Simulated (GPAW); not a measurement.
LiH (honeycomb monolayer), treated twice.

The cell holds 2 atoms: 1 Li and 1 H. Its edges and angles: a = 3.058 Å, b = 3.058 Å, c = 11.400 Å, α = 90.0°, β = 90.0°, γ = 120.0°. Vacuum lies along c.

```
Li H
1.0
     3.05800    0.00000    0.00000
    -1.52900    2.64830    0.00000
     0.00000    0.00000   11.40000
Li H
1 1
Direct
  0.33333 0.66667 0.50036
  0.66667 0.33333 0.49963
```

The structure was relaxed with LDA. The runs that relaxed it are not among those shown.

The first (GPAW, one-shot HSE06 on LDA, PAW, 12×12×1 mesh, static) moved the gap on the mesh from 3.29 eV to 4.66 eV.

Q: What gap does the second give (GPAW, G0W0 on LDA, PAW, 12×12×1 mesh, 97 bands, screening to 60 eV, full frequency, Hilbert transform)?

7.23 eV, that is +2.57 eV from the first. The hybrid holds a fixed share of exchange, while G0W0 computes the screening of this system.

These stock PAW sets were not made for GW.

In the G0W0 run levels were corrected at 2 k points alone, so a gap called «on the mesh» is the least over those, and an edge elsewhere would be missed.

Wall times in the study that this comes from, which may hold more runs than are used here (GPAW, LiH, 2 atoms, k-mesh 12×12×1, cutoff 600 eV), all on 4 MPI ranks of Arm Neoverse V1, shared host:

| run | level | bands | screening cutoff | frequencies | wall time |
| --- | --- | --- | --- | --- | --- |
| SCF | LDA | – | – | – | 4.8 s |
| states at fixed density | LDA | 219 | – | – | 2.9 min |
| G0W0 | LDA | 97 | 60 eV | full frequency | 1.8 min |
| hybrid levels | HSE06 on LDA | – | – | – | 3.3 s |

Each time is that of one step. Some steps read the files of earlier runs, which need not all be listed here.

[Paths, hosts, dates, memory and timing lines, banners, echoed tables and standing remarks are left out of the program output.]

[Logs are printed without paths, hosts, clocks, repeated set-up lines and the standing remarks that a program may print on its own settings, such as how far it seeks lower states.]

[Runs of the session that timed out or met a known fault of the program may be left out.]

[Hosts, paths, dates, database ids (printed as entryN), source tags and the programs' standing remarks are cut or masked in the printed files.]
